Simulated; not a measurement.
# Simulated STM of Rh(110)-(1x2)-O, top site, part 3 of 4

Aim: Tersoff-Hamann images and vacuum spectra of Rh(110)-(1x2)-O, top site.

Plane-wave DFT, PBE-D3(BJ), built-in PAW (the session's first sound run).

So far, work function, upper face (eV): step 2 (relaxation) 6.25; step 3 (images and spectra) 6.25.

## Step 4: Another functional: hamiltonian.xc = "rpbe"

This step: plane-wave DFT, RPBE, built-in PAW; Tersoff-Hamann images, but for the change named below.

The geometry is kept and the functional is RPBE; other changes against the main runs: but for the change named below files and no dispersion term, which doesn't act on the electrons.

The input, input.yaml:

```yaml
crystal:
  lattice:
    - [7.6, 0.0, 0.0]
    - [0.0, 2.6870057685, 0.0]
    - [0.0, 0.0, 24.4952036547]
  atoms:
    - { symbol: Rh, position: [0.0, 0.0, 0.3470067087] }
    - { symbol: Rh, position: [0.5, 0.0, 0.3470067087] }
    - { symbol: Rh, position: [0.25, 0.5, 0.4018542986] }
    - { symbol: Rh, position: [0.75, 0.5, 0.4018542986] }
    - { symbol: Rh, position: [0.0, 0.0, 0.4547721294] }
    - { symbol: Rh, position: [0.5, 0.0, 0.455855535] }
    - { symbol: Rh, position: [0.2433544947, 0.5, 0.5140803036] }
    - { symbol: Rh, position: [0.7566455053, 0.5, 0.5140803036] }
    - { symbol: Rh, position: [0.0, 0.0, 0.5676082604] }
    - { symbol: Rh, position: [0.5, 0.0, 0.5611071455] }
    - { symbol: O, position: [0.0, 0.0, 0.637698559] }
kpoints:
  mp_grid: { grid: [8, 22, 1] }
hamiltonian:
  xc: rpbe
scf:
  occupations: { method: fermi_dirac, width: 0.05 }
  convergence: { dr2_threshold: 1.0e-09 }
  n_extra_bands: 23
efield:
  axis: 3
  dipole_correction: true
  ramp_position: 0.97
  ramp_width: 0.06
output:
  band_densities: [{ e_range: [-0.7, 0] }, { e_range: [0, 0.7] }]
  write_potential: true
  write_density: true
  volumetric_format: npy
```

Launch:

```
$ dft run input.yaml --threads 4 --pin off --max-ram 6144MiB --backend cpu --events-out ev --progress --plain --runs-dir out
```

Numbers of over 12 decimals in the logs are rounded to 6 here.

Log:

```text
[...]
Crystal: 11 atoms, lattice volume = 500.223 Å³
Basis set: ecut = 420 eV, 9853 PW (Γ)
Bands: 111, of which v1, the nominal top of the filled ones, is band 88 counted from 1 (87 counted from 0)
Symmetry: 4 space group operations
[...]
k-points: 60 of 176
[...]
SCF iter   1: F=—  HF=-64665.979470 eV  |F-HF|=—  |Δ(HF+E_count)|=         —  Δρ=1.41e-2  dr2=4.87e0  ethr=1.77e-3  p=-0.167 e·Å  D=-6.04e-2 V/Å  ΔV_dip=1.48 eV  dr2_dipole=9.71e-1  V_vac-E_F(+/−)=5.88/4.40 eV  ⟨swp⟩=7.9  Hψ=29193  notcnv=0  defer=270
[...]
SCF iter  13: F=-64665.887071 eV  HF=-64665.887071 eV  |F-HF|=2.20e-9  |Δ(HF+E_count)|=   1.74e-8  Δρ=1.82e-7  dr2=2.07e-10  ethr=1.00e-12  p=-0.185 e·Å  D=-6.70e-2 V/Å  ΔV_dip=1.64 eV  dr2_dipole=2.71e-13  V_vac-E_F(+/−)=6.10/4.46 eV  ⟨swp⟩=16.8  Hψ=24036  notcnv=0
SCF 1 converged in 13 iterations: F = -64665.887071 eV  dr2 = 2.07e-10
[...]
SCF converged after 13 iterations
Free energy (F): -64665.887071 eV
[...]
Internal energy: -64665.721389 eV  (E = F + TS)
E sigma→0 (E₀):  -64665.804230 eV
Entropy (-TS):   -0.165682 eV (-15.062 meV/atom)
Fermi energy:    2.519295 eV
Dipole field:    D = -0.066999 V/Å  (p = -0.185213 e·Å, saw-weighted, corrected)
Work function:   Φ+ = 6.1027 eV   Φ− = 4.4615 eV
[...]
--- Band table (eV; the first three rows and the last of 60) ---
  k-point 0: bands = [... 84 lower, 1.8586, 2.2692, 2.3127, 2.5216, 2.5396, 2.7364, 2.7614, 2.8711, ... 19 higher]
  k-point 1: bands = [... 84 lower, 1.9321, 2.2275, 2.2872, 2.4092, 2.4530, 2.5773, 2.7065, 2.8543, ... 19 higher]
  k-point 2: bands = [... 84 lower, 2.0128, 2.0398, 2.2051, 2.2353, 2.2970, 2.3626, 2.5949, 2.6210, ... 19 higher]
  k-point 59: bands = [... 84 lower, 2.5024, 2.6349, 2.8426, 2.9347, 3.1867, 3.1872, 3.2951, 3.3176, ... 19 higher]
--- Band densities, each state counted as filled ---
  window                                       electrons  max residual (eV)  cut levels
  e_range: [-0.7, 0]                           12.102273             4.0e-6           0
  e_range: [0, 0.7]                            13.363636             4.2e-4           0
```

Run time: 1.7 min. Hardware: 4 threads of AMD EPYC 7B13 (Zen 3), shared host; peak memory 3.7 GiB; 6.8 min of CPU time.

Numbers from this step:

```
energy at zero smearing        : -64665.8042 eV
work function, upper face      : 6.103 eV
work function, lower face      : 4.461 eV
dipole along the normal        : -0.1852 e·Å
decay constant at -0.7 V       : 1.451 Å⁻¹
decay constant at +0.7 V       : 1.384 Å⁻¹
step between the vacuum levels : 1.641 eV
```

Tip height over the top atom over a1 and a2. Constant current at the density 6.819e-07 e/Å^3, sample bias -0.7 V.

Ten even steps from '0' (3.11 Å) to '9' (3.77 Å):
```
999876532100000000123567899
999876532100000000123567899
999876532100000000123567899
999876532100000000123567899
999876532100000000123567899
999876532100000000123567899
999876532100000000123567899
999876532100000000123567899
999876532100000000123567899
999876532100000000123567899
999876532100000000123567899
999876532100000000123567899
999876532100000000123567899
999876532100000000123567899
999876532100000000123567899
999876532100000000123567899
999876532100000000123567899
999876532100000000123567899
```
Columns: a1 from 0 to 0.963; rows upwards: a2 from 0 to 0.944.

Tip height over the top atom over a1 and a2. Constant current at the density 1.229e-06 e/Å^3, sample bias +0.7 V.

Ten even steps from '_' (3.18 Å) to '@' (3.74 Å):
```
@@@@@@%%##**++--::..________________..::--++**##%%@@@@
@@@@@@%%##**++--::..________________..::--++**##%%@@@@
@@@@@@%%##**++--::..________________..::--++**##%%@@@@
@@@@@@%%##**++--::..________________..::--++**##%%@@@@
@@@@@@%%##**++--::____________________::--++**##%%@@@@
@@@@@@%%##**++--..____________________..--++**##%%@@@@
@@@@@@%%##**==--..____________________..--==**##%%@@@@
@@@@@@%%##**==--..____________________..--==**##%%@@@@
@@@@@@%%##**==--..____________________..--==**##%%@@@@
@@@@@@%%##**==--..____________________..--==**##%%@@@@
@@@@@@%%##**==--..____________________..--==**##%%@@@@
@@@@@@%%##**++--..____________________..--++**##%%@@@@
@@@@@@%%##**++--::____________________::--++**##%%@@@@
@@@@@@%%##**++--::..________________..::--++**##%%@@@@
@@@@@@%%##**++--::..________________..::--++**##%%@@@@
@@@@@@%%##**++--::..________________..::--++**##%%@@@@
@@@@@@%%##**++--::..________________..::--++**##%%@@@@
@@@@@@%%##**++--::..________________..::--++**##%%@@@@
```
Columns: a1 from 0 to 0.963; rows upwards: a2 from 0 to 0.944.

The work function comes to 6.10 eV, -0.14 eV from the first level.

## Step 5: Another functional: hamiltonian.xc = "r2scan"

This step: plane-wave DFT, r2SCAN, built-in PAW; Tersoff-Hamann images, but for the change named below.

The geometry is kept and the functional is r2SCAN; other changes against the main runs: but for the change named below files, cutoff 420 → 500 and no dispersion term, which doesn't act on the electrons.

Edit input.yaml of step 4 so:

```diff
@@ -20,3 +20,3 @@
 hamiltonian:
-  xc: rpbe
+  xc: r2scan
 scf:
```

Log:

```text
[...]
Crystal: 11 atoms, lattice volume = 500.223 Å³
Basis set: ecut = 500 eV, 12583 PW (Γ), exchange–correlation on 240×80×720 points (64 copies of the dense FFT grid, shifted against one another)
Bands: 111, of which v1, the nominal top of the filled ones, is band 88 counted from 1 (87 counted from 0)
Symmetry: 4 space group operations
[...]
k-points: 60 of 176
[...]
SCF iter   1: F=—  HF=-64712.743350 eV  |F-HF|=—  |Δ(HF+E_count)|=         —  Δρ=1.43e-2  dr2=4.27e0  dr2_τ=1.99e-1  ethr=1.77e-3  p=-0.167 e·Å  D=-6.04e-2 V/Å  ΔV_dip=1.48 eV  dr2_dipole=7.09e-1  V_vac-E_F(+/−)=6.15/4.67 eV  ⟨swp⟩=7.9  Hψ=29476  notcnv=0  defer=276
[...]
SCF iter  18: F=-64712.772038 eV  HF=-64712.772038 eV  |F-HF|=3.35e-10  |Δ(HF+E_count)|=  2.55e-10  Δρ=1.11e-7  dr2=1.88e-10  dr2_τ=4.85e-12  ethr=1.00e-12  p=-0.200 e·Å  D=-7.22e-2 V/Å  ΔV_dip=1.77 eV  dr2_dipole=1.23e-13  V_vac-E_F(+/−)=6.39/4.62 eV  ⟨swp⟩=5.3  Hψ=9993  notcnv=0
SCF 1 converged in 18 iterations: F = -64712.772038 eV  dr2 = 1.88e-10
[...]
SCF converged after 18 iterations
an eigenvalue changed by more than its tolerance at an iteration that met the thresholds in force, so the SCF went on 2 times, its first undamped step at iteration 14: the last check found none over its tolerance
Free energy (F): -64712.772038 eV
[...]
Internal energy: -64712.615191 eV  (E = F + TS)
E sigma→0 (E₀):  -64712.693614 eV
Entropy (-TS):   -0.156847 eV (-14.259 meV/atom)
Fermi energy:    2.273532 eV
Dipole field:    D = -0.072204 V/Å  (p = -0.199601 e·Å, saw-weighted, corrected)
Work function:   Φ+ = 6.3880 eV   Φ− = 4.6194 eV
[...]
--- Band table (eV; the first three rows and the last of 60) ---
  k-point 0: bands = [... 84 lower, 1.5981, 2.0251, 2.0267, 2.2450, 2.3106, 2.4932, 2.5502, 2.6104, ... 19 higher]
  k-point 1: bands = [... 84 lower, 1.6737, 1.9768, 2.0032, 2.1439, 2.2165, 2.3429, 2.4709, 2.6011, ... 19 higher]
  k-point 2: bands = [... 84 lower, 1.7536, 1.7711, 1.9513, 1.9687, 2.0320, 2.1208, 2.3444, 2.3808, ... 19 higher]
  k-point 59: bands = [... 84 lower, 2.2535, 2.3953, 2.6113, 2.7186, 2.9655, 2.9804, 3.0752, 3.1176, ... 19 higher]
--- Band densities, each state counted as filled ---
  window                                       electrons  max residual (eV)  cut levels
  e_range: [-0.7, 0]                           11.602273             4.0e-6           0
  e_range: [0, 0.7]                            12.602273             3.8e-4           0
```

Elapsed: 3.9 min, on 4 threads; peak memory 5.2 GiB; 15 min of CPU time.

This step gave:

| Quantity | Value |
| --- | --- |
| energy at zero smearing | -64712.6936 eV |
| work function, upper face | 6.388 eV |
| work function, lower face | 4.619 eV |
| dipole along the normal | -0.1996 e·Å |
| decay constant at -0.7 V | 1.494 Å⁻¹ |
| decay constant at +0.7 V | 1.427 Å⁻¹ |
| step between the vacuum levels | 1.769 eV |

Tip height over the top atom over a1 and a2. Constant current at the density 4.049e-07 e/Å^3, sample bias -0.7 V.

Values in Å, 12 rows by 16 columns, each cell a mean:
```
3.73 3.70 3.61 3.49 3.34 3.21 3.14 3.13 3.12 3.13 3.16 3.26 3.41 3.55 3.66 3.72
3.74 3.70 3.62 3.49 3.34 3.21 3.14 3.12 3.12 3.13 3.16 3.26 3.41 3.55 3.66 3.73
3.75 3.71 3.62 3.50 3.34 3.21 3.14 3.12 3.12 3.13 3.16 3.26 3.41 3.56 3.67 3.74
3.76 3.72 3.63 3.50 3.34 3.21 3.14 3.12 3.12 3.13 3.16 3.26 3.42 3.57 3.68 3.75
3.77 3.73 3.64 3.50 3.35 3.21 3.14 3.12 3.12 3.13 3.16 3.27 3.42 3.57 3.69 3.75
3.77 3.73 3.64 3.51 3.35 3.21 3.14 3.12 3.12 3.13 3.16 3.27 3.42 3.57 3.69 3.75
3.77 3.73 3.64 3.51 3.35 3.21 3.14 3.12 3.12 3.13 3.16 3.27 3.42 3.57 3.69 3.75
3.76 3.72 3.64 3.50 3.34 3.21 3.14 3.12 3.12 3.13 3.16 3.26 3.42 3.57 3.68 3.75
3.75 3.72 3.63 3.50 3.34 3.21 3.14 3.12 3.12 3.13 3.16 3.26 3.41 3.56 3.68 3.74
3.74 3.71 3.62 3.49 3.34 3.21 3.14 3.12 3.12 3.13 3.16 3.26 3.41 3.56 3.67 3.73
3.74 3.70 3.61 3.49 3.34 3.21 3.14 3.13 3.12 3.13 3.16 3.26 3.41 3.55 3.66 3.72
3.73 3.70 3.61 3.49 3.34 3.21 3.14 3.13 3.12 3.13 3.16 3.26 3.41 3.55 3.66 3.72
```
Columns: a1 from 0 to 0.967; rows upwards: a2 from 0 to 0.95.

Tip height over the top atom over a1 and a2. Constant current at the density 7.296e-07 e/Å^3, sample bias +0.7 V.

Ten even steps from '_' (3.16 Å) to '@' (3.75 Å):
```
@@@@@@%%%%##**++--::..__________________..::--++**##%%%%@@@@
@@@@@@%%%%##**==--::..__________________..::--==**##%%%%@@@@
@@@@@@%%%%##**==--::..__________________..::--==**##%%%%@@@@
@@@@@@%%%%##**==--::..__________________..::--==**##%%%%@@@@
@@@@@@%%%%##**==--::..__________________..::--==**##%%%%@@@@
@@@@@@%%%%##**==--::______________________::--==**##%%%%@@@@
@@@@@@%%%%##**==--..______________________..--==**##%%%%@@@@
@@@@@@%%%%##**==--..______________________..--==**##%%%%@@@@
@@@@@@%%%%##++==--..______________________..--==++##%%%%@@@@
@@@@@@%%%%##++==--..______________________..--==++##%%%%@@@@
@@@@@@%%%%##++==--..______________________..--==++##%%%%@@@@
@@@@@@%%%%##**==--..______________________..--==**##%%%%@@@@
@@@@@@%%%%##**==--..______________________..--==**##%%%%@@@@
@@@@@@%%%%##**==--::______________________::--==**##%%%%@@@@
@@@@@@%%%%##**==--::..__________________..::--==**##%%%%@@@@
@@@@@@%%%%##**==--::..__________________..::--==**##%%%%@@@@
@@@@@@%%%%##**==--::..__________________..::--==**##%%%%@@@@
@@@@@@%%%%##**==--::..__________________..::--==**##%%%%@@@@
@@@@@@%%%%##**++--::..__________________..::--++**##%%%%@@@@
@@@@@@%%%%##**++--::..__________________..::--++**##%%%%@@@@
```
Columns: a1 from 0 to 0.967; rows upwards: a2 from 0 to 0.95.

The work function comes to 6.39 eV, +0.14 eV from the first level.

## Step 6: Varying the input

This step: plane-wave DFT, PBE-D3(BJ), built-in PAW; Tersoff-Hamann images.

A run with a changed input: it repeats the earlier run that gave the images with kpoints.mp_grid.grid from [8, 22, 1] to [2, 6, 1]; its output block differs too.

Edit input.yaml of step 5 so:

```diff
@@ -18,5 +18,6 @@
 kpoints:
-  mp_grid: { grid: [8, 22, 1] }
+  mp_grid: { grid: [2, 6, 1] }
 hamiltonian:
-  xc: r2scan
+  xc: pbe
+  dispersion: d3bj
 scf:
```

Log:

```text
[...]
Crystal: 11 atoms, lattice volume = 500.223 Å³
Basis set: ecut = 420 eV, 9853 PW (Γ)
Bands: 111, of which v1, the nominal top of the filled ones, is band 88 counted from 1 (87 counted from 0)
Symmetry: 4 space group operations
[...]
k-points: 8 of 12
[...]
SCF iter   1: F=—  HF=-64592.962426 eV  |F-HF|=—  |Δ(HF+E_count)|=         —  Δρ=1.55e-2  dr2=6.03e0  ethr=1.77e-3  p=-0.167 e·Å  D=-6.04e-2 V/Å  ΔV_dip=1.48 eV  dr2_dipole=1.22e0  V_vac-E_F(+/−)=5.95/4.47 eV  ⟨swp⟩=8.2  Hψ=3883  notcnv=0  defer=33
[...]
SCF iter  14: F=-64592.864009 eV  HF=-64592.864009 eV  |F-HF|=3.20e-10  |Δ(HF+E_count)|=   7.94e-9  Δρ=1.87e-7  dr2=3.03e-10  ethr=1.00e-12  p=-0.179 e·Å  D=-6.47e-2 V/Å  ΔV_dip=1.59 eV  dr2_dipole=1.34e-11  V_vac-E_F(+/−)=6.26/4.67 eV  ⟨swp⟩=16.2  Hψ=3230  notcnv=0
SCF 1 converged in 14 iterations: F = -64592.864009 eV  dr2 = 3.03e-10
[...]
SCF converged after 14 iterations
Free energy (F): -64592.864009 eV
[...]
Internal energy: -64592.668039 eV  (E = F + TS)
E sigma→0 (E₀):  -64592.766024 eV
Entropy (-TS):   -0.195971 eV (-17.816 meV/atom)
Fermi energy:    2.359087 eV
Dipole field:    D = -0.064723 V/Å  (p = -0.178919 e·Å, saw-weighted, corrected)
Work function:   Φ+ = 6.2556 eV   Φ− = 4.6702 eV
[...]
--- Band table (eV; the first three rows and the last of 8) ---
  k-point 0: bands = [... 84 lower, 1.7167, 2.1163, 2.1779, 2.3824, 2.3879, 2.5956, 2.6021, 2.7096, ... 19 higher]
  k-point 1: bands = [... 84 lower, 1.6667, 1.8046, 1.9492, 1.9493, 2.0379, 2.1702, 2.3515, 2.4371, ... 19 higher]
  k-point 2: bands = [... 84 lower, 2.0451, 2.1791, 2.2789, 2.2933, 2.3800, 2.6073, 2.6132, 2.6413, ... 19 higher]
  k-point 7: bands = [... 84 lower, 2.3489, 2.4910, 2.7026, 2.7882, 3.0586, 3.0586, 3.1669, 3.1780, ... 19 higher]
--- Band densities, each state counted as filled ---
  window                                       electrons  max residual (eV)  cut levels
  e_range: [-0.7, 0]                           13.000000             3.4e-6           0
  e_range: [0, 0.7]                            12.333333             3.7e-5           0
```

It took 12 s on 4 threads; peak memory 1.5 GiB; 46 s of CPU time.

| quantity | this run | earlier run | difference |
| --- | --- | --- | --- |
| work function, upper face (eV) | 6.256 | 6.246 | 0.0092 |
| work function, lower face (eV) | 4.670 | 4.642 | 0.028 |
| dipole along the normal (e·Å) | -0.1789 | -0.1811 | 0.0021 |
| decay constant at -0.7 V (Å⁻¹) | 1.467 | 1.466 | 0.0014 |
| corrugation at -0.7 V, setpoint from 3.5 Å (Å) | 0.6175 | 0.6615 | -0.044 |
| decay constant at +0.7 V (Å⁻¹) | 1.405 | 1.402 | 0.0032 |
| corrugation at +0.7 V, setpoint from 3.5 Å (Å) | 0.6653 | 0.5596 | 0.11 |

What moves beyond 0.01 in its unit (for the dipole 0.5 % and 5e-5 e·Å, for corrugations under 0.1 Å a tenth of their size): corrugation at +0.7 V, setpoint from 3.5 Å (+0.106 Å), corrugation at -0.7 V, setpoint from 3.5 Å (-0.044 Å), work function, lower face (+0.0281 eV) and dipole along the normal (+0.00214 e·Å).

The change shows in the results, which are not taken further.

(Continued in part 4 of 4.)

[Logs are printed without paths, hosts, clocks, repeated set-up lines and the standing remarks that a program may print on its own settings, such as how far it seeks lower states.]

[Hosts, paths, dates, database ids (printed as entryN), source tags and the programs' standing remarks are cut or masked in the printed files.]
